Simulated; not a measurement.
# Current across vacuum gaps: Hf(0001) / 4.75 Å vacuum / Hf(0001) and others

Aim: how fast does the conductance fall with the vacuum gap, starting from Hf(0001) / 4.75 Å vacuum / Hf(0001)?

Program: an electronic-structure code. Level of theory: plane-wave DFT, PBEsol, PAW files; density and current solved under bias between two reservoirs (Landauer), atoms on ideal sites; PAW set soft_1. Results are calculated unless marked as measured.

**1. The starting structure**

The cell holds 20 atoms: 20 Hf. Its edges and angles: a = 3.197 Å, b = 3.197 Å, c = 64.270 Å, α = 90.0°, β = 90.0°, γ = 120.0°. It derives from Hf. Regions: left lead, 10 atoms (10 Hf); right lead, 10 atoms (10 Hf). Vacuum lies along c.

**2. Gap of 4.75 Å**

The density is solved on a 7×7 mesh with one point along the slab's normal, since vacuum closes the cell; the transmission takes a finer 20×20 mesh, because tunnelling weighs small parts of the zone. The current is taken at 300 K, and the energy step of 0.036 eV resolves that Fermi function; the density is filled with the wider smearing of 0.1 eV, which the coarser mesh needs. The outer part of each lead acts as a reservoir.

File input.yaml:

```yaml
crystal:
  lattice:
    - [3.1967, 0.0, 0.0]
    - [-1.59835, 2.7684234083, 0.0]
    - [0.0, 0.0, 64.2702]
  atoms:
    - { symbol: Hf, position: [0.3333333333, 0.6666666667, 0.1089151738] }
    - { symbol: Hf, position: [0.6666666667, 0.3333333333, 0.1482631142] }
    - { symbol: Hf, position: [0.3333333333, 0.6666666667, 0.1876110546] }
    - { symbol: Hf, position: [0.6666666667, 0.3333333333, 0.226958995] }
    - { symbol: Hf, position: [0.3333333333, 0.6666666667, 0.2663069354] }
    - { symbol: Hf, position: [0.6666666667, 0.3333333333, 0.3056548758] }
    - { symbol: Hf, position: [0.3333333333, 0.6666666667, 0.3450028162] }
    - { symbol: Hf, position: [0.6666666667, 0.3333333333, 0.3843507566] }
    - { symbol: Hf, position: [0.3333333333, 0.6666666667, 0.4236986971] }
    - { symbol: Hf, position: [0.6666666667, 0.3333333333, 0.4630466375] }
    - { symbol: Hf, position: [0.6666666667, 0.3333333333, 0.5369533625] }
    - { symbol: Hf, position: [0.3333333333, 0.6666666667, 0.5763013029] }
    - { symbol: Hf, position: [0.6666666667, 0.3333333333, 0.6156492434] }
    - { symbol: Hf, position: [0.3333333333, 0.6666666667, 0.6549971838] }
    - { symbol: Hf, position: [0.6666666667, 0.3333333333, 0.6943451242] }
    - { symbol: Hf, position: [0.3333333333, 0.6666666667, 0.7336930646] }
    - { symbol: Hf, position: [0.6666666667, 0.3333333333, 0.773041005] }
    - { symbol: Hf, position: [0.3333333333, 0.6666666667, 0.8123889454] }
    - { symbol: Hf, position: [0.6666666667, 0.3333333333, 0.8517368858] }
    - { symbol: Hf, position: [0.3333333333, 0.6666666667, 0.8910848262] }
kpoints:
  mp_grid: { grid: [7, 7, 1] }
hamiltonian:
  xc: pbesol
  pseudopotentials: { kind: paw, paw: { folder: soft_1 }, xc_functional: pbe }
scf:
  occupations: { method: fermi_dirac, width: 0.1 }
  max_iter: 80
output:
  current_voltage:
    leads: [[4, 6], [14, 16]]
    bias: [0.6]
    kmesh: [20, 20]
    de: 0.036
    electrode_ends: [9, 10]
  write_potential: true
  write_density: true
  volumetric_format: npy
  elf: true
```

Command:

```sh
> dft run input.yaml --threads 4 --pin off --max-ram 15360MiB --backend cpu --events-out ev --progress --plain --runs-dir out
```

Numbers of over 12 decimals in the logs are rounded to 6 here.

The log of the run:

```text
Engine: dft, aarch64-unknown-linux-gnu
Pseudopotentials: kind: paw
Pseudopotential: Hf, paw, valence charge 26, recommended cutoff 420 eV (normal), soft_1/Hf.paw
Functional definition: PBEsol
  exchange = pbesol_x
  correlation = pbesol_c
Crystal: 20 atoms, lattice volume = 568.780 Å³
Basis set: ecut = 420 eV, 11243 PW (Γ)
Bands: 312, of which v1, the nominal top of the filled ones, is band 260 counted from 1 (259 counted from 0)
Symmetry: 12 space group operations
Space group: P-6m2 (ITA 187), of the structure as read, at distance tolerance 8.3e-5 Å
k-points: 8 of 49 (time reversal used)
Non-local potential: Hf, projectors of the file, l = 0: 3, l = 1: 2, l = 2: 2, l = 3: 3
PAW form: soft (Blöchl's): semilocal exchange-correlation on the pseudo side does not see the compensation charge
PAW frozen core: Hf, regenerated for the run's functional, and the local potential with it (the file was generated under x = pbe(κ = 0.804, μ = 0.219515), c = pbe(β = 0.066725))
PAW one-centre angular grid: Hf, 590 points (default); XC on 64 Gauss nodes
Initial density: superposition of atomic densities (neutral atoms: chi_scale 0, normalization atom)
Initial wavefunctions: pseudopotential atomic-orbital guess
Functional: x = pbesol(κ = 0.804, μ = 0.123457), c = pbesol(β = 0.046)
SCF iter   1: F=—  HF=-311978.666032 eV  |F-HF|=—  |Δ(HF+E_count)|=         —  Δρ=3.86e-2  dr2=2.51e2  ethr=3.10e-3  ⟨swp⟩=6.8  Hψ=8034  notcnv=0  defer=51
preconditioner: auto → LDOS  [metal: Δε(μ)=0.011 eV  Ē_g=16.485 eV  σ=0.100 eV  W_gap=0.03  n_scr=228 (ndim 8)  ℏωp=34.1 eV  f_vac=0.192  D(μ)=27.57/eV (n_scr^D=294)  β→1.0]
SCF iter   2: F=—  HF=-311974.831340 eV  |F-HF|=—  |Δ(HF+E_count)|=    3.83e0  Δρ=2.72e-2  dr2=2.13e2  ethr=3.10e-3  ⟨swp⟩=3.9  Hψ=5414  notcnv=0  defer=81
SCF iter   3: F=—  HF=-311972.356176 eV  |F-HF|=—  |Δ(HF+E_count)|=    2.48e0  Δρ=8.87e-3  dr2=1.32e1  ethr=3.10e-3  ⟨swp⟩=3.6  Hψ=6305  notcnv=0  defer=72
SCF iter   4: F=—  HF=-311972.035297 eV  |F-HF|=—  |Δ(HF+E_count)|=   3.21e-1  Δρ=2.37e-3  dr2=3.92e-1  ethr=2.55e-3  ⟨swp⟩=2.2  Hψ=3035  notcnv=0  defer=67
SCF iter   5: F=—  HF=-311972.028433 eV  |F-HF|=—  |Δ(HF+E_count)|=   6.86e-3  Δρ=1.09e-3  dr2=1.36e-2  ethr=7.55e-5  ⟨swp⟩=2.5  Hψ=4474  notcnv=0  defer=70
SCF iter   6: F=—  HF=-311972.025581 eV  |F-HF|=—  |Δ(HF+E_count)|=   2.85e-3  Δρ=3.63e-4  dr2=2.75e-2  ethr=2.62e-6  ⟨swp⟩=2.6  Hψ=4782  notcnv=0  defer=69
SCF iter   7: F=—  HF=-311972.025613 eV  |F-HF|=—  |Δ(HF+E_count)|=   3.19e-5  Δρ=1.85e-4  dr2=1.75e-3  ethr=2.62e-6  ⟨swp⟩=1.6  Hψ=2958  notcnv=0  defer=68
SCF iter   8: F=—  HF=-311972.025551 eV  |F-HF|=—  |Δ(HF+E_count)|=   6.22e-5  Δρ=5.83e-5  dr2=2.82e-4  ethr=3.36e-7  ⟨swp⟩=2.5  Hψ=4252  notcnv=0  defer=68
SCF iter   9: F=—  HF=-311972.025584 eV  |F-HF|=—  |Δ(HF+E_count)|=   3.34e-5  Δρ=3.12e-5  dr2=2.99e-5  ethr=5.43e-8  ⟨swp⟩=2.9  Hψ=3370  notcnv=0  defer=68
SCF iter  10: F=—  HF=-311972.025592 eV  |F-HF|=—  |Δ(HF+E_count)|=   7.59e-6  Δρ=1.62e-5  dr2=3.12e-5  ethr=5.74e-9  ⟨swp⟩=4.4  Hψ=6127  notcnv=0  defer=67
SCF iter  11: F=—  HF=-311972.025592 eV  |F-HF|=—  |Δ(HF+E_count)|=   6.69e-8  Δρ=6.35e-6  dr2=1.80e-6  ethr=5.74e-9  ⟨swp⟩=2.0  Hψ=3471  notcnv=0  defer=67
SCF iter  12: F=—  HF=-311972.025592 eV  |F-HF|=—  |Δ(HF+E_count)|=   2.96e-7  Δρ=3.37e-6  dr2=5.19e-7  ethr=3.45e-10  ⟨swp⟩=10.4  Hψ=7215  notcnv=0  defer=67
SCF iter  13: F=—  HF=-311972.025592 eV  |F-HF|=—  |Δ(HF+E_count)|=   4.84e-8  Δρ=1.62e-6  dr2=1.10e-7  ethr=9.99e-11  ⟨swp⟩=8.1  Hψ=4909  notcnv=4  defer=67
SCF iter  14: F=-311972.025592 eV  HF=-311972.025592 eV  |F-HF|=6.64e-9  |Δ(HF+E_count)|=   1.55e-8  Δρ=6.27e-7  dr2=7.81e-9  ethr=1.00e-12  ⟨swp⟩=31.2  Hψ=47972  notcnv=40
SCF 1 converged in 14 iterations: F = -311972.025592 eV  dr2 = 7.81e-9
  greatest PAW one-centre occupation: 0.998 electrons in one spin orbital (limit 2), on the Hf atom at site 19 (counted from 0), in its partial waves of l = 0
bias +0 V, iteration  1: dr2 1.88e-1 eV, mean Fermi level 13.2775 eV
bias +0 V, iteration  2: dr2 5.50e-3 eV, mean Fermi level 13.2774 eV
bias +0 V, iteration  3: dr2 1.23e-3 eV, mean Fermi level 13.2775 eV
bias +0 V, iteration  4: dr2 9.58e-5 eV, mean Fermi level 13.2785 eV
bias +0 V, iteration  5: dr2 1.23e-5 eV, mean Fermi level 13.2785 eV
bias +0 V, iteration  6: dr2 1.81e-6 eV, mean Fermi level 13.2787 eV
bias +0 V, iteration  7: dr2 2.69e-7 eV, mean Fermi level 13.2787 eV
bias +0 V, iteration  8: dr2 2.19e-8 eV, mean Fermi level 13.2788 eV
bias +0.6 V, iteration  1: dr2 5.17e2 eV, mean Fermi level 13.2388 eV
bias +0.6 V, iteration  2: dr2 3.94e1 eV, mean Fermi level 13.2723 eV
bias +0.6 V, iteration  3: dr2 6.64e0 eV, mean Fermi level 13.2775 eV
bias +0.6 V, iteration  4: dr2 1.61e-1 eV, mean Fermi level 13.2778 eV
bias +0.6 V, iteration  5: dr2 4.66e-3 eV, mean Fermi level 13.2784 eV
bias +0.6 V, iteration  6: dr2 2.71e-3 eV, mean Fermi level 13.2783 eV
bias +0.6 V, iteration  7: dr2 3.70e-4 eV, mean Fermi level 13.2787 eV
bias +0.6 V, iteration  8: dr2 1.10e-4 eV, mean Fermi level 13.2787 eV
bias +0.6 V, iteration  9: dr2 2.83e-5 eV, mean Fermi level 13.2787 eV
bias +0.6 V, iteration 10: dr2 8.98e-6 eV, mean Fermi level 13.2788 eV
bias +0.6 V, iteration 11: dr2 8.87e-7 eV, mean Fermi level 13.2788 eV
bias +0.6 V, iteration 12: dr2 7.92e-8 eV, mean Fermi level 13.2788 eV
transmission: 150 of 1496 steps passed
transmission: 302 of 1496 steps passed
[...]
transmission: 1496 of 1496 steps passed
WARN: The input density's exchange-correlation potential varies sharply where the density is thin. Do not read a vacuum level from v_tot or v_xc, or from such a field of the output density. On a cell that repeats whose density bears no net charge and no dipole along the vacuum's axis use v_es (v_loc + v_h of the components); under efield.dipole_correction with no amplitude use v_es + v_field, which holds any external [...]
SCF converged after 14 iterations
Free energy (F): -311972.025592 eV
Harris-Foulkes:  -311972.025592 eV  (|F-HF|=6.64e-9)
Internal energy: -311971.291244 eV  (E = F + TS)
E sigma→0 (E₀):  -311971.658418 eV
Entropy (-TS):   -0.734348 eV (-36.717 meV/atom)
Fermi energy:    13.284374 eV
--- Per-component energies (eV) ---
  E_band       = -2717.984880
  E_kinetic    = 8169.080438
  E_local      = -932504.116762  (includes V_loc(G=0)·N_el)
  E_nonlocal   = 1290.923167
  E_hartree    = 463304.388802
  E_xc         = -5281.161994
  E_vxc        = -5076.932778  (∫ρ·V_xc dr)
  E_paw        = -151503.450404  (= ΣΔE_a)
  E_vpaw       = -1205.771972  (= ΣTr[D̂ρ^β])
  E_aug_tail   = 0.001873  (compensation charges beyond the density's cutoff)
  E_ewald      = 304528.022513
  E_core_change = 25.021123  (= ΣΔE_core)
  E_smearing   = -0.734348  (= −TS)
  E_closure    = -0.000000  (closes the sum)
  Σ components = -311972.025592   (vs F -311972.025592, Δ=0.00e0)
--- Band table (eV; the first three rows and the last of 8) ---
  k-point 0: bands = [... 256 lower, 14.2125, 14.2453, 14.2453, 14.2455, 14.2455, 14.2544, 14.2544, 14.2544, ... 48 higher]
  k-point 1: bands = [... 256 lower, 13.5326, 13.5936, 13.6544, 13.7093, 13.7177, 13.8291, 13.8387, 13.9651, ... 48 higher]
  k-point 2: bands = [... 256 lower, 12.7731, 12.7831, 13.0071, 13.1846, 13.1852, 13.3602, 13.6315, 13.6659, ... 48 higher]
  k-point 7: bands = [... 256 lower, 12.4563, 12.4841, 12.9428, 12.9588, 12.9910, 13.0249, 13.1053, 13.1508, ... 48 higher]
--- Current–voltage curve ---
  leads      : [4, 6] from 7.00 to 29.76 and [14, 16] from 34.51 to 57.27 Å, reservoirs outside 21.48 and 42.79
  electrodes : end at 29.76 and 34.51 Å
  density    : 383 bands, filled at a thermal energy of 1.000e-1 eV; current at 300 K
  bias (V)   current (A)   every other point   every other energy   edges, levels   drop (V)   electrons moved   misfit (meV)   iterations
        +0      0.0000e0            0.0000e0             0.0000e0        0.0000e0     +0.000            0.00e0           55.2   8
      +0.6     3.0937e-6           2.5076e-6            3.0824e-6       8.8168e-8     +0.469           1.17e-3          124.7   12
  At 0 V the conductance is 1.1586e-5 S, 1.3091e14 S/m².
```

The job ended after 17 min (4 threads of Arm Neoverse V1, shared host; peak memory 5.2 GiB; 61 min of CPU time).

This step gave:

| Property | Result |
| --- | --- |
| free energy | -311972.0256 eV |
| energy at zero smearing | -311971.6584 eV |
| Fermi energy | 13.28 eV |
| conductance at 0 V | 1.31e14 S/m² |
| conductance at 0 V per cell | 0.1495 G₀ |
| current at 0.6 V | 3.09e-6 A |
| voltage drop at 0.6 V | 0.4694 V |
| cell area | 8.850 Å² |
| I/V at the lowest positive bias, per cell | 0.06655 G₀ |

Cell area 8.850 Å². The current through one cell, I by bias:

```
bias (V)  current through one cell, I (μA)
   0.000                                 0
   0.600                              3.09
```

Curves for up to five of the biases; the window between the two Fermi levels is ±V/2. Transmission per spin, zone mean against energy, zero at the mean Fermi level; read off at these points:

| energy (eV) | 0 V | 0.6 V |
| --- | --- | --- |
| -0.576 | - | 0.0429 |
| -0.540 | - | 0.0408 |
| -0.504 | - | 0.0394 |
| -0.468 | - | 0.0397 |
| -0.432 | - | 0.0407 |
| -0.360 | - | 0.0500 |
| -0.324 | - | 0.0272 |
| -0.288 | 0.0969 | 0.0295 |
| -0.252 | 0.112 | 0.0284 |
| -0.216 | 0.0939 | 0.0211 |
| -0.180 | 0.0669 | 0.0198 |
| -0.144 | 0.0947 | 0.0320 |
| -0.108 | 0.111 | 0.0436 |
| -0.072 | 0.124 | 0.0500 |
| -0.036 | 0.116 | 0.0548 |
| 0.000 | 0.154 | 0.0685 |
| 0.036 | 0.161 | 0.0890 |
| 0.072 | 0.184 | 0.0991 |
| 0.108 | 0.183 | 0.108 |
| 0.144 | 0.171 | 0.0982 |
| 0.180 | 0.177 | 0.101 |
| 0.216 | 0.196 | 0.0964 |
| 0.252 | 0.200 | 0.0973 |
| 0.288 | 0.237 | 0.125 |
| 0.324 | - | 0.122 |
| 0.360 | - | 0.111 |
| 0.432 | - | 0.0902 |
| 0.468 | - | 0.0948 |
| 0.504 | - | 0.104 |
| 0.540 | - | 0.148 |
| 0.576 | - | 0.157 |

The open channels of the leads at 0 V, zone mean by energy, zero at the Fermi level:

| energy (eV) | channels left | channels right |
| --- | --- | --- |
| -0.288 | 0.45 | 0.45 |
| -0.252 | 0.57 | 0.57 |
| -0.216 | 0.525 | 0.525 |
| -0.180 | 0.495 | 0.495 |
| -0.144 | 0.585 | 0.585 |
| -0.108 | 0.615 | 0.615 |
| -0.072 | 0.645 | 0.645 |
| -0.036 | 0.615 | 0.615 |
| 0.000 | 0.665 | 0.665 |
| 0.036 | 0.71 | 0.71 |
| 0.072 | 0.77 | 0.77 |
| 0.108 | 0.74 | 0.74 |
| 0.144 | 0.725 | 0.725 |
| 0.180 | 0.843 | 0.843 |
| 0.216 | 0.905 | 0.905 |
| 0.252 | 0.965 | 0.965 |
| 0.288 | 1.11 | 1.11 |

Table of Hartree potential energy less that at 0 V, planar mean, 0.6 V by z:

```csv
z (Å),"Hartree potential energy less that at 0 V, planar mean, 0.6 V (eV)"
0,-0.00467
2,0.127
4,0.255
6,0.307
8,0.301
10,0.300
12,0.298
14,0.294
16,0.290
18,0.281
20,0.261
22,0.240
24,0.237
26,0.221
28,0.156
30,0.136
32,-0.111
34,-0.0753
36,-0.151
38,-0.181
40,-0.213
42,-0.226
44,-0.240
46,-0.266
48,-0.285
50,-0.291
52,-0.298
54,-0.300
56,-0.301
58,-0.303
60,-0.276
62,-0.154
64,-0.0225
```

ELF in the ca plane at fractional y = 0.333, with atoms of Hf within 0.2 Å of it. It is the smooth field of the valence electrons, not physical close to the nuclei.

Values, 5 rows by 16 columns, each cell a mean:
```
0.36 0.34 0.27 0.60 0.32 0.36 0.33 0.28 0.58 0.34 0.38 0.28 0.37 0.23 0.04 0.00
0.61 0.67 0.38 0.83 0.51 0.59 0.68 0.37 0.82 0.55 0.56 0.58 0.52 0.26 0.04 0.00
0.37 0.35 0.28 0.60 0.32 0.37 0.35 0.28 0.58 0.35 0.39 0.30 0.37 0.23 0.04 0.00
0.21 0.23 0.31 0.23 0.31 0.21 0.24 0.30 0.23 0.31 0.22 0.27 0.23 0.19 0.03 0.00
0.20 0.22 0.31 0.22 0.31 0.20 0.23 0.30 0.22 0.31 0.22 0.26 0.22 0.19 0.03 0.00
```
Columns run along c (16.0 Å, from fractional 0.72 to 0.97 of the cell), rows up along a (3.2 Å). Atoms in or near the plane, at fractional coordinates: Hf at (0.77, 0.67), Hf at (0.85, 0.67).

Valence density in the ca plane at fractional y = 0.333, with atoms of Hf within 0.2 Å of it. It is the smooth field of the valence electrons, not physical close to the nuclei.

Ten steps, logarithmic in the rise over the least value, from '0' (0 e/Å³) to '9' (44 e/Å³), each cell a mean:
```
00010001233210001100012332100010000000000000
00000001578521000000015885200000000000000000
00000002699731000000126997210000000000000000
00000001477520000000014775200000000000000000
00110000123210001100001332100011000000000000
01111000011000011110000110000111100000000000
01221000000000012210000000000122100000000000
01111000011000011110000110000111100000000000
```
Columns run along c (16.0 Å, from fractional 0.72 to 0.97 of the cell), rows up along a (3.2 Å). Atoms in or near the plane, at fractional coordinates: Hf at (0.77, 0.67), Hf at (0.85, 0.67).

Electrostatic potential energy in the ca plane at fractional y = 0.333, with atoms of Hf within 0.2 Å of it. With pseudopotentials it is smooth inside the atoms' cores, unlike the true potential.

Values in eV, 5 rows by 16 columns, each cell a mean:
```
 12  12   8 -14  -1  12  11  10 -13  -2  13  11  15  17  18  18
 15  15   4 -13  -8  14  15   6 -14 -10  14  15  16  17  18  18
 12  11   8 -14  -1  12  11   9 -13  -2  13  11  15  17  18  18
  6   2  13   8  12   7   1  13   9  12   8   1  13  17  18  18
  6   2  13   9  12   7   1  13   9  12   8   1  13  17  18  18
```
Columns run along c (16.0 Å, from fractional 0.72 to 0.97 of the cell; values clipped at the 3rd and 97th percentile), rows up along a (3.2 Å). Atoms in or near the plane, at fractional coordinates: Hf at (0.77, 0.67), Hf at (0.85, 0.67).

I/V at 0.6 V is 0.06655 G0 per cell. The conductance at 0 V is 2.2 times that: the 0 V transmission averaged over ±0.3 eV is 0.15; the step from there to 0.067 is the change of the transmission under bias.

By hand: at 0.6 V the transmission averages 0.0683 per spin between −V/2 and V/2, so I ≈ G0 T V = 7.748×10⁻⁵ S × 0.0683 × 0.6 V = 3.2e-6 A, against 3.1e-6 A from the program's sum.

**3. The sweep at 6.5 Å, gap 6.5 A, plane to plane**

The gap changes to 6.5 Å.

The cell differs from the one that the last finished run ended in (c 64.270 → 66.020 Å).

File input.yaml:

```yaml
crystal:
  lattice:
    - [3.1967, 0.0, 0.0]
    - [-1.59835, 2.7684234083, 0.0]
    - [0.0, 0.0, 66.0202]
  atoms:
    - { symbol: Hf, position: [0.3333333333, 0.6666666667, 0.106028155] }
    - { symbol: Hf, position: [0.6666666667, 0.3333333333, 0.1443330981] }
    - { symbol: Hf, position: [0.3333333333, 0.6666666667, 0.1826380411] }
    - { symbol: Hf, position: [0.6666666667, 0.3333333333, 0.2209429841] }
    - { symbol: Hf, position: [0.3333333333, 0.6666666667, 0.2592479271] }
    - { symbol: Hf, position: [0.6666666667, 0.3333333333, 0.2975528702] }
    - { symbol: Hf, position: [0.3333333333, 0.6666666667, 0.3358578132] }
    - { symbol: Hf, position: [0.6666666667, 0.3333333333, 0.3741627562] }
    - { symbol: Hf, position: [0.3333333333, 0.6666666667, 0.4124676993] }
    - { symbol: Hf, position: [0.6666666667, 0.3333333333, 0.4507726423] }
    - { symbol: Hf, position: [0.6666666667, 0.3333333333, 0.5492273577] }
    - { symbol: Hf, position: [0.3333333333, 0.6666666667, 0.5875323007] }
    - { symbol: Hf, position: [0.6666666667, 0.3333333333, 0.6258372438] }
    - { symbol: Hf, position: [0.3333333333, 0.6666666667, 0.6641421868] }
    - { symbol: Hf, position: [0.6666666667, 0.3333333333, 0.7024471298] }
    - { symbol: Hf, position: [0.3333333333, 0.6666666667, 0.7407520729] }
    - { symbol: Hf, position: [0.6666666667, 0.3333333333, 0.7790570159] }
    - { symbol: Hf, position: [0.3333333333, 0.6666666667, 0.8173619589] }
    - { symbol: Hf, position: [0.6666666667, 0.3333333333, 0.8556669019] }
    - { symbol: Hf, position: [0.3333333333, 0.6666666667, 0.893971845] }
kpoints:
  mp_grid: { grid: [7, 7, 1] }
hamiltonian:
  xc: pbesol
  pseudopotentials: { kind: paw, paw: { folder: soft_1 }, xc_functional: pbe }
scf:
  occupations: { method: fermi_dirac, width: 0.1 }
  max_iter: 80
output:
  current_voltage:
    leads: [[4, 6], [14, 16]]
    bias: [0.6]
    kmesh: [20, 20]
    de: 0.036
    electrode_ends: [9, 10]
  write_potential: true
  write_density: true
  volumetric_format: npy
```

The log of the run:

```text
[...]
Crystal: 20 atoms, lattice volume = 584.267 Å³
Basis set: ecut = 420 eV, 11573 PW (Γ)
Bands: 312, of which v1, the nominal top of the filled ones, is band 260 counted from 1 (259 counted from 0)
Symmetry: 12 space group operations
[...]
k-points: 8 of 49 (time reversal used)
[...]
k-point 2: bands = [... 256 lower, 12.3103, 12.3119, 12.6811, 12.7180, 12.7213, 12.7551, 13.1835, 13.1894, ... 48 higher]
  k-point 7: bands = [... 256 lower, 11.9971, 12.0006, 12.4927, 12.4937, 12.5520, 12.5546, 12.6772, 12.6803, ... 48 higher]
--- Current–voltage curve ---
[...]
electrodes : end at 29.76 and 36.26 Å
  density    : 378 bands, filled at a thermal energy of 1.000e-1 eV; current at 300 K
[...]
At 0 V the conductance is 6.6827e-6 S, 7.5512e13 S/m².
[key lines of the parts left out:]
SCF converged after 13 iterations
Free energy (F): -311971.690566 eV
Fermi energy:    12.819201 eV
```

Elapsed: 17 min, on 4 threads; peak memory 4.8 GiB.

Numbers from this step:

```
free energy                               : -311971.6906 eV
energy at zero smearing                   : -311971.3210 eV
Fermi energy                              : 12.82 eV
conductance at 0 V                        : 7.55e13 S/m²
conductance at 0 V per cell               : 0.08625 G₀
current at 0.6 V                          : 8.60e-7 A
voltage drop at 0.6 V                     : 0.5489 V
I/V at the lowest positive bias, per cell : 0.01850 G₀
```

Cell area 8.850 Å². Table of current through one cell, I by bias:

| bias (V) | current through one cell, I (μA) |
| --- | --- |
| 0.000 | 0 |
| 0.600 | 0.860 |

I/V at 0.6 V is 0.01850 G0 per cell, against 0.06655 at 4.75 Å. The conductance at 0 V is 4.7 times that: the 0 V transmission averaged over ±0.3 eV is 0.086; the step from there to 0.019 is the change of the transmission under bias.

[end of part 1 of 2]

[Logs are printed without paths, hosts, clocks, repeated set-up lines and the standing remarks that a program may print on its own settings, such as how far it seeks lower states.]

[Hosts, paths, dates, database ids (printed as entryN), source tags and the programs' standing remarks are cut or masked in the printed files.]
